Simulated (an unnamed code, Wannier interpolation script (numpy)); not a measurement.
# 2H NiS2 monolayer: spin Hall conductivity from Wannier functions, part 2 of 2

Wanted: a Wannier model of 2H NiS2 monolayer with spin–orbit coupling and its spin Hall conductivity.

unnamed code; PBE, plane waves, spinors with spin–orbit coupling; Wannier interpolation.

So far. Step 5 (Topological invariants): The lowest 30 bands and the next ones touch, or come too close for this mesh to tell, so no index of the whole zone is read. Step 6 (Overlaps and projections): The run wrote the overlaps, projections and energies for the next step.

### Step 7. Interpolation on dense meshes

Level of this step: Wannier interpolation of PBE plane-wave DFT on spinors with spin-orbit coupling, norm-conserving fully relativistic potentials; rigid bands, intrinsic parts (Wannier interpolation script (numpy)).

The spin Berry curvature peaks sharply where spin–orbit coupling splits states near the Fermi energy, so the sum is repeated on finer meshes, and a temperature smooths the occupation step.

A script picks the subspace from the projections, lowers the spread by a short descent, and takes spin and orbital operators from the orthonormalised projections. Pairs of states closer than 0.02 eV are damped in the spin and orbital sums (the key broadening serves the optics alone). Meshes are rounded to multiples of the Wannier mesh, and the results are averaged over the point group, which imposes its zeros and equalities. The tops of the windows are set anew from the energies on the Wannier mesh. The cell holds 16.0 Å along the normal, vacuum included. Logs give S/cm of that cell; tables and results give the sheet's conductance, and components with a current or field along the normal have no meaning.

The input, berry.in:

```
seed = w
model = projections
fermi_energy = 0.20011
temperature = 100
threads = 4
electrons = 22
meshes = 55 55 1  115 115 1  170 170 1
reduce_mesh = true
outer_window = -17.13 9.85
frozen_window = -17.13 2.22
subspace_iterations = 15
spread_steps = 150
start = atomic
broadening = 0.1
plane = -0.5 -0.5 -0.0  1 0 0  0 1 0
plane_points = 61
node_window = 0.2
node_mesh = 14
bands_file = bands.tsv
path = 0 0 0  0.5 -0 0  0.33333333 0.33333333 0  0 0 0
check_window = 1.5
```

Run with:

```bash
> python berry.py berry.in
```

The log of the run:

```text
Wannier interpolation of Berry-phase quantities

 bands 58, functions 28, k-points 25 (5 5 1), neighbours 8
 states in the outer window: 44 to 48; frozen: 26 to 26
 subspace: Omega_I = 27.3057 A^2 after 15 iterations; least singular value of the projections 3.61e-01; spread descent 82 steps; share on the trial orbitals 0.9838
 total spread 33.1755 A^2
   n      centre (A)                     spread (A^2)
   1    0.0000   -0.0004    7.9850     3.4745
   2    0.0000   -0.0004    7.9850     3.4745
   3    0.0000    0.0000    7.9850     0.5798
   4    0.0000    0.0000    7.9850     0.5798
   5    0.0000   -0.0070    7.9850     0.5288
   6    0.0000   -0.0070    7.9850     0.5288
[...]
sums are averaged over 24 operations of the point group (12 with time reversal)
 Fermi level of the model for 22 electrons at 100 K: 0.2120 eV (+12 meV from the typed one)

 bands on the path within 1.5 eV of the Fermi level: miss against the run's own, r.m.s. 6.1 meV, largest 24 meV (560 levels)
 model ready after 2 s

 anomalous Hall conductivity at the Fermi level (S/cm)
   mesh            T = 0: yz          zx          xy    |  T: yz          zx          xy       seconds   points summed
   55   55    1          0.0         0.0         0.0  |         0.0         0.0         0.0       1.0      3025
  115  115    1          0.0         0.0         0.0  |         0.0         0.0         0.0       0.5      1400
  170  170    1          0.0         0.0         0.0  |         0.0         0.0         0.0       1.0      2850
 mesh 55 55 1: spin Hall z:xy x:yz y:zx     104.4      -5.3      -1.7; orbital     917.4     -70.7    -167.7; Nernst   0.000   0.000   0.000
 mesh 115 115 1: spin Hall z:xy x:yz y:zx     103.2      -5.3      -1.6; orbital     914.6     -70.4    -172.1; Nernst   0.000   0.000   0.000
 mesh 170 170 1: spin Hall z:xy x:yz y:zx     103.7      -5.3      -1.6; orbital     915.1     -70.2    -172.2; Nernst   0.000   0.000   0.000
 largest part removed by the averaging on the shifted mesh 55 55 1 (noise of model and mesh): ahc 0, shc 0, ohc 8

 at the Fermi level, T = 100 K: states below 22.000, density of states 1.220 /eV a cell
[...]
plasma energies xx yy zz (eV):    0.626    0.626    0.000
[...]
spin Hall conductivity ((hbar/e) S/cm); rows current, columns field
   x         0.0        0.0        0.0
             0.0        0.0       -5.3
             0.0        1.6        0.0
   y         0.0        0.0        5.3
             0.0        0.0        0.0
            -1.6        0.0        0.0
   z         0.0      103.7        0.0
          -103.7        0.0        0.0
             0.0        0.0        0.0
 orbital (atom-centred) Hall conductivity ((hbar/e) S/cm); rows current, columns field
   x         0.0        0.0        0.0
             0.0        0.0      -70.2
             0.0      172.2        0.0
   y         0.0        0.0       70.2
             0.0        0.0        0.0
          -172.2        0.0        0.0
   z         0.0      915.1        0.0
          -915.1        0.0        0.0
             0.0        0.0        0.0
[...]
curvature map on 61 x 61 points: largest |Omega| x y z (A^2)        0.0        0.0       14.7

 touching points of neighbouring bands within 0.2 eV: 5 found (0 s; the search isn't exhaustive)
    k (fractional)              lower band  E-EF (eV)  Chern number
  -0.0571   0.0113   0.0000       21      -0.020 line or unresolved
  -0.0012   0.0065   0.0000       17      -0.085 line or unresolved
   0.0000   0.0053   0.0000       19       0.011 line or unresolved
   0.0817   0.0876   0.0000       23       0.184 line or unresolved
  -0.0423   0.0858   0.0000       20      -0.117 line or unresolved

 done after 6 s
```

The job ended after 6.7 s (4 threads of Arm Neoverse V2, shared host; peak memory 0.15 GiB; 15 s of CPU time).

The model follows the run's bands within 1.5 eV of the Fermi energy to 6.1 meV r.m.s. and 24 meV at worst, inside the 50 and 400 meV that were set as limits.

Wannier model against the run's bands. Electronic bands along the path, in eV, zero at the Fermi level of the self-consistent run; # counts the bands kept:

| point | #13 | #14 | #15 | #16 | #17 | #18 | #19 | #20 |
| --- | --- | --- | --- | --- | --- | --- | --- | --- |
| Γ | 0.02 | 0.02 | 0.09 | 0.09 | 0.18 | 0.18 | 0.19 | 0.19 |
| 0.47 of the way | -1.12 | -1.12 | -0.82 | -0.82 | 0.37 | 0.37 | 0.88 | 0.88 |
| M | -1.82 | -1.82 | -1.58 | -1.58 | 0.57 | 0.57 | 1.84 | 1.84 |
| 0.47 of the way | -2.00 | -1.96 | -1.50 | -1.33 | 0.25 | 0.28 | 1.90 | 1.91 |
| K | -2.28 | -2.24 | -1.46 | -1.28 | -0.01 | 0.04 | 2.00 | 2.01 |
| 0.47 of the way | -1.51 | -1.48 | -1.20 | -1.05 | 0.22 | 0.24 | 1.30 | 1.30 |
| Γ | 0.02 | 0.02 | 0.09 | 0.09 | 0.18 | 0.18 | 0.19 | 0.19 |

The same for DFT:

| point | #13 | #14 | #15 | #16 | #17 | #18 | #19 | #20 |
| --- | --- | --- | --- | --- | --- | --- | --- | --- |
| Γ | 0.02 | 0.02 | 0.09 | 0.09 | 0.18 | 0.18 | 0.19 | 0.19 |
| M | -1.82 | -1.82 | -1.59 | -1.59 | 0.58 | 0.58 | 1.85 | 1.85 |
| K | -2.27 | -2.23 | -1.45 | -1.27 | -0.01 | 0.04 | 2.00 | 2.01 |
| Γ | 0.02 | 0.02 | 0.09 | 0.09 | 0.18 | 0.18 | 0.19 | 0.19 |

On the meshes from coarse to fine the spin Hall component z:xy at 100 K reads 0.430, 0.425 and 0.427 (hbar/e) e²/h. The last step changes it by under 1 %, so at the Fermi energy the sum has settled for this model.

T = 100 K, mesh [170, 170, 1]. The spin Hall conductivity, z:xy by shift of the Fermi energy, zero at the neutral filling:

| shift of the Fermi energy (eV) | spin Hall conductivity, z:xy ((hbar/e) e²/h) |
| --- | --- |
| -1.50 | 0.331 |
| -1.40 | 0.28 |
| -1.30 | 0.272 |
| -1.20 | 0.268 |
| -1.10 | 0.245 |
| -1.00 | 0.184 |
| -0.90 | 0.12 |
| -0.80 | 0.072 |
| -0.65 | 0.015 |
| -0.55 | -0.028 |
| -0.45 | -0.09 |
| -0.35 | -0.189 |
| -0.25 | -0.368 |
| -0.15 | -0.579 |
| -0.05 | 0.08 |
| 0.00 | 0.427 |
| 0.05 | 0.747 |
| 0.15 | 0.492 |
| 0.25 | 0.159 |
| 0.35 | 0.06 |
| 0.45 | 0.032 |
| 0.55 | 0.02 |
| 0.65 | 0.016 |
| 0.80 | 0.014 |
| 0.90 | 0.012 |
| 1.00 | 0.012 |
| 1.10 | 0.011 |
| 1.20 | 0.009 |
| 1.30 | 0.009 |
| 1.40 | 0.008 |
| 1.50 | 0.007 |

Sign(Ω) log10(1 + |Ω|/Å²), Ω along z of the filled states over k along [1.0, 0.0, 0.0] and k along [0.0, 1.0, 0.0].

Ten even steps from '0' (-0.74) to '9' (0.74), each cell a mean:
```
456778888887765432221111122234
345677888887765432221111112223
234566778887765432221122222222
223345677777665432221122332111
112234566666665432211112232211
111223455554555433211111222211
111122344432234543221111111111
111122345542113565322111122221
222222346774002687643222222222
333333345789621899764333333333
444444445567783988765444444444
555555555432110612234455555555
666666666532001873012456666666
777777777653213799522356777777
877778888776434688754456778888
888888888877654567765556778888
887777888887665444544445677888
887767788887765433333334567788
888766778877765433222223456677
777777778877765432211122334567
677788888877765432211111223456
567778888877765432211111122345
```
Columns: k along [1.0, 0.0, 0.0] from -0.5 to 0.5; rows upwards: k along [0.0, 1.0, 0.0] from -0.5 to 0.5.

### Step 8. By hand

The log gives 103.7 (ħ/e) × S/cm for a cell 15.97 Å high. A sheet's conductance is that value times the height: 103.7 S/cm × 15.97×10⁻⁸ cm = 1.656×10⁻⁵ S. One quantum is e²/h = 3.874×10⁻⁵ S, so the sheet carries 0.427 (ħ/e) × e²/h, whatever the vacuum.

### Step 9. What came out

| Quantity | Value |
| --- | --- |
| spin Hall conductivity z:xy (spin:current,field) at 100 K | 0.427 (hbar/e) e²/h |
| Wannier functions | 28, miss along the path 6.1 meV r.m.s. near the Fermi energy |

**Reading.** The spin Hall conductivity z:xy is 0.427 (hbar/e) e²/h. The curvature on the map reaches about 15 Å². Only the intrinsic part is computed; wherever there are carriers, scattering adds side-jump and skew parts of either sign.

[Logs and program files are shortened in this print: banners, set-up blocks, solver, clock and traceback lines can be left out without a mark of their own.]

[Logs are printed without paths, hosts, clocks, repeated set-up lines and the standing remarks that a program may print on its own settings, such as how far it seeks lower states.]

[Hosts, paths, dates, database ids (printed as entryN), source tags and the programs' standing remarks are cut or masked in the printed files.]

[Where a cell is said to come from a database of computed structures, the database is the Materials Project.]

[Lattice constants of own cells that a recipe calls measured were typed without a cited source.]
